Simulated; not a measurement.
# Simulated STM of W(110)-(rectangular two-atom cell)-C, hollow site

Wanted: filled- and empty-state images of W(110)-(rectangular two-atom cell)-C, hollow site.

Method: plane-wave DFT, r2SCAN, built-in PAW, in the first sound run; inputs show where later runs differ.

### 1. Set-up

The cell holds 9 atoms: 8 W and 1 C. Cell: a = 4.469 Å, b = 3.160 Å, c = 25.596 Å, α = 90.0°, β = 90.0°, γ = 90.0°. Vacuum lies along c.

Structure file:

```cif
data_structure
_symmetry_space_group_name_H-M 'P 1'
_symmetry_Int_Tables_number 1
_cell_length_a 4.4689
_cell_length_b 3.1600
_cell_length_c 25.5961
_cell_angle_alpha 90.000
_cell_angle_beta 90.000
_cell_angle_gamma 90.000
_cell_volume 361.46
loop_
_atom_site_label
_atom_site_type_symbol
_atom_site_fract_x
_atom_site_fract_y
_atom_site_fract_z
_atom_site_occupancy
W1 W 0.00000 0.00000 0.33208 1
W2 W 0.50000 0.50000 0.33208 1
W3 W 0.00000 0.50000 0.41938 1
W4 W 0.50000 0.00000 0.41938 1
W5 W 0.00000 0.00000 0.50668 1
W6 W 0.50000 0.50000 0.50668 1
W7 W 0.00000 0.50000 0.59397 1
W8 W 0.50000 0.00000 0.59397 1
C9 C 0.84000 0.00000 0.66792 1
```

### 2. Relaxation

The structure is relaxed first, because levels and dipoles at a surface follow the positions of the outer atoms.

Input file input.yaml:

```yaml
crystal:
  lattice:
    - [4.4689148571, 0.0, 0.0]
    - [0.0, 3.16, 0.0]
    - [0.0, 0.0, 25.5960701696]
  atoms:
    - { symbol: W, position: [0.0, 0.0, 0.3320822276] }
    - { symbol: W, position: [0.5, 0.5, 0.3320822276] }
    - { symbol: W, position: [0.0, 0.5, 0.4193791218] }
    - { symbol: W, position: [0.5, 0.0, 0.4193791218] }
    - { symbol: W, position: [0.0, 0.0, 0.5066760159] }
    - { symbol: W, position: [0.5, 0.5, 0.5066760159] }
    - { symbol: W, position: [0.0, 0.5, 0.5939729101] }
    - { symbol: W, position: [0.5, 0.0, 0.5939729101] }
    - { symbol: C, position: [0.84, 0.0, 0.6679177724] }
kpoints:
  mp_grid: { grid: [6, 9, 1] }
hamiltonian:
  xc: r2scan
scf:
  occupations: { method: fermi_dirac, width: 0.1 }
  convergence: { dr2_threshold: 1.0e-08 }
efield:
  axis: 3
  dipole_correction: true
  ramp_position: 0.97
  ramp_width: 0.06
relax:
  f_tol: 0.015
  max_steps: 90
  constraints: [{ sites: [0, 1, 2, 3] }]
output:
  write_potential: true
  write_density: true
  volumetric_format: npy
```

On the command line:

```console
$ dft run input.yaml --threads 4 --pin off --max-ram 6144MiB --backend cpu --events-out ev --progress --plain --runs-dir out
```

Numbers of over 12 decimals in the logs are rounded to 6 here.

Output:

```text
Engine: dft, aarch64-unknown-linux-gnu
Pseudopotentials: kind: paw
Pseudopotential: W, paw, valence charge 14, recommended cutoff 500 eV (meta_gga), W.paw
Pseudopotential: C, paw, valence charge 4, recommended cutoff 500 eV (meta_gga), C.paw
Functional definition: r2SCAN
  parameter k0 = 0.174
  parameter k1 = 0.065
  parameter a1 = 4.9479
  exchange = r2scan_x(k0 = k0, k1 = k1, a1 = a1)
  correlation = r2scan_c
Crystal: 9 atoms, lattice volume = 361.462 Å³
Basis set: ecut = 500 eV, 9123 PW (Γ), exchange–correlation on 144×96×768 points (64 copies of the dense FFT grid, shifted against one another)
Bands: 70, of which v1, the nominal top of the filled ones, is band 58 counted from 1 (57 counted from 0)
Symmetry: 2 space group operations
Space group: Pm (ITA 6), of the structure as read, at distance tolerance 7.1e-5 Å
k-points: 20 of 54 (time reversal used)
Non-local potential: W, projectors of the file, l = 0: 3, l = 1: 2, l = 2: 2, l = 3: 1
Non-local potential: C, projectors of the file, l = 0: 2, l = 1: 2, l = 2: 1
PAW form: soft (Blöchl's): semilocal exchange-correlation on the pseudo side does not see the compensation charge
PAW frozen core: W, regenerated for the run's functional (the file was generated under x = pbe(κ = 0.804, μ = 0.219515), c = pbe(β = 0.066725))
PAW frozen core: C, regenerated for the run's functional (the file was generated under x = pbe(κ = 0.804, μ = 0.219515), c = pbe(β = 0.066725))
PAW one-centre angular grid: W, 590 points (default); XC on 160 Gauss nodes
PAW one-centre angular grid: C, 302 points (default); XC on 239 of its mesh's 2573 points in the sphere
Initial density: superposition of atomic densities (neutral atoms: chi_scale 0, normalization atom), corrected by the library's trained network
Initial wavefunctions: pseudopotential atomic-orbital guess
Functional: x = r2scan, c = r2scan; τ floored in thin density (d = 2e-4 eV/Å³)
SCF iter   1: F=—  HF=-83420.516699 eV  |F-HF|=—  |Δ(HF+E_count)|=         —  Δρ=8.40e-3  dr2=2.12e0  dr2_τ=4.08e-1  ethr=1.77e-3  p=-0.136 e·Å  D=-6.83e-2 V/Å  ΔV_dip=1.75 eV  dr2_dipole=3.10e-2  V_vac-E_F(+/−)=6.87/5.13 eV  ⟨swp⟩=8.8  Hψ=6865  notcnv=0
efield: sawtooth ramp at fractional position 0.9700 (set: `efield.ramp_position`, or a place that a band, a saddle search or an elastic batch's reference lends), width 0.0600; the density the first Hamiltonian is built on has a dipole p = -0.136 e·Å; the dipole correction subtracts the counter field D = -6.83e-2 V/Å, which shifts the + side's vacuum level by +1.75 eV against the − side's; the planar-averaged density in the ramp window peaks in size at 2.2e-5 e/Å³
preconditioner: auto → LDOS  [metal: Δε(μ)=0.008 eV  Ē_g=5.071 eV  σ=0.100 eV  W_gap=0.02  n_scr=66 (ndim 8)  ℏωp=14.1 eV  f_vac=0.549  D(μ)=7.46/eV (n_scr^D=36)  β→1.0]
SCF iter   2: F=—  HF=-83420.565993 eV  |F-HF|=—  |Δ(HF+E_count)|=   4.93e-2  Δρ=2.17e-3  dr2=4.21e-2  dr2_τ=2.24e-2  ethr=1.77e-3  p=-0.142 e·Å  D=-7.13e-2 V/Å  ΔV_dip=1.82 eV  dr2_dipole=3.10e-5  V_vac-E_F(+/−)=6.79/4.97 eV  ⟨swp⟩=2.1  Hψ=1792  notcnv=0
SCF iter   3: F=—  HF=-83420.572883 eV  |F-HF|=—  |Δ(HF+E_count)|=   6.89e-3  Δρ=7.23e-4  dr2=5.86e-3  dr2_τ=3.95e-4  ethr=3.63e-5  p=-0.145 e·Å  D=-7.25e-2 V/Å  ΔV_dip=1.85 eV  dr2_dipole=4.47e-5  V_vac-E_F(+/−)=6.83/4.97 eV  ⟨swp⟩=3.5  Hψ=3162  notcnv=0
SCF iter   4: F=—  HF=-83420.572895 eV  |F-HF|=—  |Δ(HF+E_count)|=   1.18e-5  Δρ=2.80e-4  dr2=6.91e-4  dr2_τ=5.74e-5  ethr=5.06e-6  p=-0.146 e·Å  D=-7.31e-2 V/Å  ΔV_dip=1.87 eV  dr2_dipole=7.37e-6  V_vac-E_F(+/−)=6.84/4.97 eV  ⟨swp⟩=2.1  Hψ=2168  notcnv=0
SCF iter   5: F=—  HF=-83420.572845 eV  |F-HF|=—  |Δ(HF+E_count)|=   5.01e-5  Δρ=8.49e-5  dr2=3.66e-5  dr2_τ=3.25e-6  ethr=5.96e-7  p=-0.147 e·Å  D=-7.35e-2 V/Å  ΔV_dip=1.88 eV  dr2_dipole=1.56e-6  V_vac-E_F(+/−)=6.85/4.97 eV  ⟨swp⟩=3.2  Hψ=2794  notcnv=0
SCF iter   6: F=—  HF=-83420.572870 eV  |F-HF|=—  |Δ(HF+E_count)|=   2.55e-5  Δρ=3.35e-5  dr2=7.26e-6  dr2_τ=5.47e-7  ethr=3.15e-8  p=-0.148 e·Å  D=-7.39e-2 V/Å  ΔV_dip=1.89 eV  dr2_dipole=5.98e-7  V_vac-E_F(+/−)=6.86/4.97 eV  ⟨swp⟩=3.1  Hψ=2969  notcnv=0
SCF iter   7: F=—  HF=-83420.573259 eV  |F-HF|=—  |Δ(HF+E_count)|=   3.89e-4  Δρ=1.33e-5  dr2=1.10e-6  dr2_τ=9.38e-8  ethr=6.26e-9  p=-0.148 e·Å  D=-7.41e-2 V/Å  ΔV_dip=1.90 eV  dr2_dipole=8.11e-9  V_vac-E_F(+/−)=6.87/4.97 eV  ⟨swp⟩=3.2  Hψ=2802  notcnv=0
SCF iter   8: F=—  HF=-83420.573259 eV  |F-HF|=—  |Δ(HF+E_count)|=   3.61e-7  Δρ=5.05e-6  dr2=1.96e-7  dr2_τ=1.34e-8  ethr=9.48e-10  p=-0.148 e·Å  D=-7.42e-2 V/Å  ΔV_dip=1.90 eV  dr2_dipole=7.58e-9  V_vac-E_F(+/−)=6.87/4.97 eV  ⟨swp⟩=2.9  Hψ=2638  notcnv=0
SCF iter   9: F=—  HF=-83420.573259 eV  |F-HF|=—  |Δ(HF+E_count)|=   2.10e-8  Δρ=2.33e-6  dr2=5.35e-8  dr2_τ=1.20e-9  ethr=1.69e-10  p=-0.148 e·Å  D=-7.42e-2 V/Å  ΔV_dip=1.90 eV  dr2_dipole=7.98e-9  V_vac-E_F(+/−)=6.87/4.97 eV  ⟨swp⟩=3.1  Hψ=3105  notcnv=0
SCF iter  10: F=—  HF=-83420.573259 eV  |F-HF|=—  |Δ(HF+E_count)|=   1.22e-8  Δρ=1.05e-6  dr2=1.18e-8  dr2_τ=8.89e-10  ethr=4.61e-11  p=-0.148 e·Å  D=-7.42e-2 V/Å  ΔV_dip=1.90 eV  dr2_dipole=1.69e-9  V_vac-E_F(+/−)=6.87/4.97 eV  ⟨swp⟩=2.8  Hψ=2696  notcnv=0
SCF iter  11: F=-83420.573259 eV  HF=-83420.573259 eV  |F-HF|=7.71e-10  |Δ(HF+E_count)|=  1.89e-10  Δρ=2.69e-7  dr2=6.86e-10  dr2_τ=4.27e-11  ethr=8.62e-12  p=-0.148 e·Å  D=-7.42e-2 V/Å  ΔV_dip=1.90 eV  dr2_dipole=1.94e-10  V_vac-E_F(+/−)=6.87/4.97 eV  ⟨swp⟩=11.3  Hψ=10380  notcnv=0
SCF 1 converged in 11 iterations: F = -83420.573259 eV  dr2 = 6.86e-10
  greatest PAW one-centre occupation: 0.999 electrons in one spin orbital (limit 2), on the W atom at site 0 (counted from 0), in its partial waves of l = 0
relax step   1: F+E_penalty+E_count = -83420.57325920 eV  Δ(F+E_penalty+E_count) = +0.000e0 eV  max|allowed force component| = 4.735e0 eV/Å  Δτ_max = 0.0000 Å  (11 SCF iters, accepted)
Initial density: handed on by an earlier stage of this run
Initial wavefunctions: those handed on with the density
iter 1 solved again at ethr=2.96e-3 eV; its pass at ethr=3.10e-3 eV (dr2=3.43e0 eV) is discarded
SCF iter   1: F=—  HF=-83421.396181 eV  |F-HF|=—  |Δ(HF+E_count)|=         —  Δρ=1.41e-2  dr2=3.61e0  dr2_τ=2.04e0  ethr=2.96e-3  p=-0.148 e·Å  D=-7.42e-2 V/Å  ΔV_dip=1.90 eV  dr2_dipole=1.18e0  V_vac-E_F(+/−)=6.94/5.04 eV  ⟨swp⟩=1.4  Hψ=4727  notcnv=0
[...]
efield: sawtooth ramp at fractional position 0.9700 (set: `efield.ramp_position`, or a place that a band, a saddle search or an elastic batch's reference lends), width 0.0600; the density the first Hamiltonian is built on has a dipole p = -0.048 e·Å; the dipole correction subtracts the counter field D = -2.39e-2 V/Å, which shifts the + side's vacuum level by +0.61 eV against the − side's; the planar-averaged density in the ramp window peaks in size at 1.7e-6 e/Å³
preconditioner: auto → LDOS  [metal: Δε(μ)=0.022 eV  Ē_g=5.366 eV  σ=0.100 eV  W_gap=0.06  n_scr=66 (ndim 8)  ℏωp=14.1 eV  f_vac=0.568  D(μ)=5.61/eV (n_scr^D=26)  β→1.0]
SCF iter   2: F=—  HF=-83423.363777 eV  |F-HF|=—  |Δ(HF+E_count)|=   5.59e-4  Δρ=8.71e-5  dr2=5.89e-5  dr2_τ=2.65e-6  ethr=1.18e-7  p=-0.048 e·Å  D=-2.38e-2 V/Å  ΔV_dip=0.61 eV  dr2_dipole=6.44e-10  V_vac-E_F(+/−)=5.57/4.97 eV  ⟨swp⟩=3.0  Hψ=3259  notcnv=0
SCF iter   3: F=—  HF=-83423.363771 eV  |F-HF|=—  |Δ(HF+E_count)|=   6.36e-6  Δρ=3.04e-5  dr2=5.59e-6  dr2_τ=5.38e-7  ethr=5.08e-8  p=-0.048 e·Å  D=-2.38e-2 V/Å  ΔV_dip=0.61 eV  dr2_dipole=2.45e-7  V_vac-E_F(+/−)=5.58/4.97 eV  ⟨swp⟩=2.0  Hψ=2430  notcnv=0
SCF iter   4: F=—  HF=-83423.364159 eV  |F-HF|=—  |Δ(HF+E_count)|=   3.88e-4  Δρ=7.84e-6  dr2=2.59e-7  dr2_τ=3.94e-8  ethr=4.82e-9  p=-0.048 e·Å  D=-2.38e-2 V/Å  ΔV_dip=0.61 eV  dr2_dipole=3.96e-9  V_vac-E_F(+/−)=5.58/4.97 eV  ⟨swp⟩=3.0  Hψ=2748  notcnv=0
SCF iter   5: F=—  HF=-83423.364159 eV  |F-HF|=—  |Δ(HF+E_count)|=   8.67e-8  Δρ=2.35e-6  dr2=3.70e-8  dr2_τ=3.37e-9  ethr=2.23e-10  p=-0.048 e·Å  D=-2.38e-2 V/Å  ΔV_dip=0.61 eV  dr2_dipole=6.86e-10  V_vac-E_F(+/−)=5.58/4.97 eV  ⟨swp⟩=2.5  Hψ=2605  notcnv=0
SCF iter   6: F=-83423.364159 eV  HF=-83423.364159 eV  |F-HF|=4.76e-9  |Δ(HF+E_count)|=   5.06e-9  Δρ=8.93e-7  dr2=2.80e-9  dr2_τ=2.13e-10  ethr=8.62e-12  p=-0.048 e·Å  D=-2.38e-2 V/Å  ΔV_dip=0.61 eV  dr2_dipole=1.56e-10  V_vac-E_F(+/−)=5.58/4.97 eV  ⟨swp⟩=12.1  Hψ=11265  notcnv=0
SCF 9 converged in 6 iterations: F = -83423.364159 eV  dr2 = 2.80e-9
relax step   9: F+E_penalty+E_count = -83423.36415906 eV  Δ(F+E_penalty+E_count) = -1.277e-4 eV  max|allowed force component| = 2.962e-3 eV/Å  Δτ_max = 0.0033 Å  (6 SCF iters, accepted)
NSCF: frozen V_eff on 20 k-points
the band table was solved once a step of the walk had ended and its energy, with any forces and stress, was formed, with the checks that follow a solve (6560 applications of the Hamiltonian). They found nothing against the state; the energy, forces and stress were not computed again (output.eigenvalues in the input reference)
iter 1 solved again at ethr=2.38e-12 eV; its pass at ethr=3.10e-3 eV (dr2=2.76e-9 eV) is discarded
SCF iter   1: F=—  HF=-83423.364159 eV  |F-HF|=—  |Δ(HF+E_count)|=         —  Δρ=8.93e-7  dr2=2.80e-9  dr2_τ=2.13e-10  ethr=2.38e-12  p=-0.048 e·Å  D=-2.38e-2 V/Å  ΔV_dip=0.61 eV  dr2_dipole=1.56e-10  V_vac-E_F(+/−)=5.58/4.97 eV  ⟨swp⟩=2.5  Hψ=6868  notcnv=0
efield: sawtooth ramp at fractional position 0.9700 (kept from the solve that this one continues, or follows in the run), width 0.0600; the density the first Hamiltonian is built on has a dipole p = -0.048 e·Å; the dipole correction subtracts the counter field D = -2.38e-2 V/Å, which shifts the + side's vacuum level by +0.61 eV against the − side's; the planar-averaged density in the ramp window peaks in size at 1.7e-6 e/Å³
SCF iter   2: F=-83423.364159 eV  HF=-83423.364159 eV  |F-HF|=8.73e-11  |Δ(HF+E_count)|=   5.18e-9  Δρ=4.23e-7  dr2=1.51e-9  dr2_τ=5.39e-11  ethr=2.38e-12  p=-0.048 e·Å  D=-2.38e-2 V/Å  ΔV_dip=0.61 eV  dr2_dipole=2.79e-11  V_vac-E_F(+/−)=5.58/4.97 eV  ⟨swp⟩=11.1  Hψ=10066  notcnv=0
SCF 10 converged in 2 iterations: F = -83423.364159 eV  dr2 = 1.51e-9
NSCF: frozen V_eff on 20 k-points
the band table was solved once a step of the walk had ended and its energy, with any forces and stress, was formed, with the checks that follow a solve (6336 applications of the Hamiltonian). They found nothing against the state; the energy, forces and stress were not computed again (output.eigenvalues in the input reference)
WARN: The output density's exchange-correlation potential varies sharply where the density is thin. Do not read a vacuum level from v_tot or v_xc, or from such a field of the output density. On a cell that repeats whose density bears no net charge and no dipole along the vacuum's axis use v_es (v_loc + v_h of the components); under efield.dipole_correction with no amplitude use v_es + v_field, which holds any externa [...]
SCF converged after 2 iterations
Free energy (F): -83423.364159 eV
Harris-Foulkes:  -83423.364159 eV  (|F-HF|=8.73e-11)
Internal energy: -83423.180695 eV  (E = F + TS)
E sigma→0 (E₀):  -83423.272427 eV
Entropy (-TS):   -0.183464 eV (-20.385 meV/atom)
Fermi energy:    4.790047 eV
Dipole field:    D = -0.023829 V/Å  (p = -0.047601 e·Å, saw-weighted, corrected)
Work function:   Φ+ = 5.5756 eV   Φ− = 4.9656 eV
Levels:          The Fermi level and band energies are counted from a zero that moves with the ramp; work functions are not
--- Per-component energies (eV) ---
  E_band       = -2745.786959
  E_kinetic    = 3683.180653
  E_local      = -157660.439920  (includes V_loc(G=0)·N_el)
  E_nonlocal   = 39.996690
  E_hartree    = 77144.660512
  E_xc         = -2032.598270
  E_vxc        = -2135.201083  (∫ρ·V_xc dr)
  E_paw        = -68845.779260  (= ΣΔE_a)
  E_vpaw       = -1071.542066  (= ΣTr[D̂ρ^β])
  E_aug_tail   = -0.000414  (compensation charges beyond the density's cutoff)
  E_vtau       = 111.069240  (kinetic-family band-sum trace: ∫τ·v_τ [+ j·A + Jᵃ·Aᵃ] dr)
  E_efield     = 0.000567  (sawtooth field / dipole correction)
  E_vefield    = -2.170378  (∫n·V_field dr)
  E_ewald      = 64252.527110
  E_core_change = -4.728364  (= ΣΔE_core)
  E_smearing   = -0.183464  (= −TS)
  E_closure    = 0.000000  (closes the sum)
  Σ components = -83423.364159   (vs F -83423.364159, Δ=0.00e0)
--- Forces (eV/Å), atoms counted from 1 ---
  atom   1  W     -0.00823973     0.00000000     0.48619129
  atom   2  W      0.00582375     0.00000000     0.71522864
  atom   3  W     -0.05514431     0.00000000    -0.55144930
  atom   4  W      0.05688832    -0.00000000    -0.64915424
  atom   5  W     -0.00057221     0.00000000    -0.00228778
  atom   6  W      0.00094392    -0.00000000     0.00013183
  atom   7  W      0.00264191    -0.00000000     0.00247140
  atom   8  W     -0.00289648     0.00000000    -0.00000023
  atom   9  C      0.00054485    -0.00000000    -0.00113054
  max |Σ_I F_I| component: 9.97e-6 eV/Å
--- Band table (eV; the first three rows and the last of 20) ---
  k-point 0: bands = [... 54 lower, 3.9654, 4.4396, 4.8063, 5.1369, 5.5814, 5.7189, 6.0632, 6.2448, ... 8 higher]
  k-point 1: bands = [... 54 lower, 3.6558, 4.2307, 4.6534, 5.0998, 5.6258, 5.8718, 6.1086, 6.2462, ... 8 higher]
  k-point 2: bands = [... 54 lower, 3.5963, 3.7328, 4.3368, 4.8622, 5.1961, 5.6022, 6.1102, 6.3909, ... 8 higher]
  k-point 19: bands = [... 54 lower, 3.8928, 5.1295, 5.2125, 5.3909, 5.4934, 6.5357, 6.7584, 6.8793, ... 8 higher]
--- Relaxed structure (9 steps of the walk, 9 accepted, 0 SCFs on fresh bases) ---
  F+E_penalty+E_count = -83423.36415906 eV   max|allowed force component| = 2.962e-3 eV/Å
  atoms:
    - { symbol: W, position: [0.0, 0.0, 0.332082] }
    - { symbol: W, position: [0.5, 0.500000, 0.332082] }
    - { symbol: W, position: [0.0, 0.500000, 0.4193791218] }
    - { symbol: W, position: [0.5, 0.0, 0.4193791218] }
    - { symbol: W, position: [0.000789884, -1.240190179295611e-19, 0.504768] }
    - { symbol: W, position: [0.497916, 0.500000, 0.509089] }
    - { symbol: W, position: [-0.00629917, 0.500000, 0.592568] }
    - { symbol: W, position: [0.492246, 1.217375643935451e-18, 0.597082] }
    - { symbol: C, position: [0.910520, -1.1072215330996525e-17, 0.637441] }
```

Run time: 5.6 min. Hardware: 4 threads of Arm Neoverse V1, shared host; peak memory 1.8 GiB; 22 min of CPU time.

Relaxation path:

```csv
step,energy less that of the first step (eV),largest force component (eV/Å)
1,0.0000,4.7353
2,-1.2936,4.6960
3,-2.2551,2.6507
4,-2.6063,0.6553
5,-2.7507,0.4792
6,-2.7780,0.3393
7,-2.7905,0.0556
8,-2.7908,0.0583
9,-2.7909,0.0030
```

The run keeps the 2 symmetry operations that it works with, so distortions that break them were not tested.

The atoms that moved most (Å):

```csv
atom,dx,dy,dz,length
C9,0.315,0.000,-0.780,0.841
W8,-0.035,0.000,0.080,0.087
W6,-0.009,0.000,0.062,0.062
W5,0.004,0.000,-0.049,0.049
W7,-0.028,0.000,-0.036,0.046
```

Numbers from this step:

| Quantity | Value |
| --- | --- |
| energy at zero smearing | -83423.2724 eV |
| work function, upper face | 5.576 eV |
| work function, lower face | 4.966 eV |
| dipole along the normal | -0.04760 e·Å |
| step between the vacuum levels | 0.6099 eV |

The relaxation took 9 steps and lowered the energy by 2.8 eV; the largest force on the free atoms ends at 0.0030 eV/Å.

The work function of the upper face is 5.58 eV.

[end of part 1 of 3]

[Logs are printed without paths, hosts, clocks, repeated set-up lines and the standing remarks that a program may print on its own settings, such as how far it seeks lower states.]

[Hosts, paths, dates, database ids (printed as entryN), source tags and the programs' standing remarks are cut or masked in the printed files.]
